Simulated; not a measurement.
## 1T-PtS2 5 layers, AA: gap against applied field, fitted and tested on a withheld row

System: 1T-PtS2 5 layers, AA, 10 S and 5 Pt in the cell. Cell as run: a = 3.574, b = 3.574, c = 39.234 Å, angles 90.0, 90.0, 120.0°, 15 atoms. From the study “5-layer 1T-PtS2 (AA) in a perpendicular field”.

Method: plane-wave DFT, PBE-D3(BJ), built-in PAW; response to a field along the normal, atoms held. The program's warnings: xc potential rough in thin density. Semilocal functionals give gaps that are too small, and excitons are not included. Spin-orbit coupling is left out, which matters for the bands of elements this heavy.

The smaller of the gaps on the path and on the k-mesh, counted as 0 under 0.03 eV.

Results; the value marked ? is withheld:

| applied field (V/Å) | gap (eV) |
| --- | --- |
| -0.1 | 0.2915 |
| 0 | 0.2960 |
| 0.1 | ? |
| 0.2 | 0.2783 |
| 0.3 | 0.2574 |

Q: What gap should the row at applied field = 0.1 V/Å hold? Fit a suitable law to the other rows.

**Law.** A field shifts band edges to first order where they sit on different layers and to second order through mixing, so the gap is fitted as a parabola in the field. In symbols, E_g = c0 + c1 F + c2 F², with gap in eV.

**Fit.** Least squares on 4 rows gives c0 = 0.29574, c1 = -0.0012333 and c2 = -0.423333.

| applied field (V/Å) | computed | fit | computed − fit |
| --- | --- | --- | --- |
| -0.1 | 0.2915 | 0.29163 | -0.00013 |
| 0 | 0.2960 | 0.29574 | 0.00026 |
| 0.2 | 0.2783 | 0.27856 | -0.00026 |
| 0.3 | 0.2574 | 0.25727 | 0.00013 |

The linear term is -0.00123 eV per V/Å and the quadratic one -0.423 eV per (V/Å)².

**Prediction.** At applied field = 0.1 V/Å the law predicts 0.29138 eV. The computed value is 0.2915 eV, 0.00012 above the prediction (under 0.1 % of it). The row lies between fitted rows, so this is an interpolation.

Wall times in the study that this comes from, which may hold more runs than are used here (PBE-D3(BJ), PtS2, 15 atoms, k-mesh 18×18×1, cutoff 420 eV), all on 4 threads of Arm Neoverse V1, shared host:

| run | runs | wall time |
| --- | --- | --- |
| SCF, bands and DOS | 1 | 1.9 min |
| SCF and bands | 4 | 2 to 2.1 min each |

[Hosts, paths, dates, database ids (printed as entryN), source tags and the programs' standing remarks are cut or masked in the printed files.]

[Maps of the electrostatic potential energy from the program leave out the sawtooth potential of an applied field or a dipole correction, so their vacuum need not be flat; planar profiles and work functions include it.]
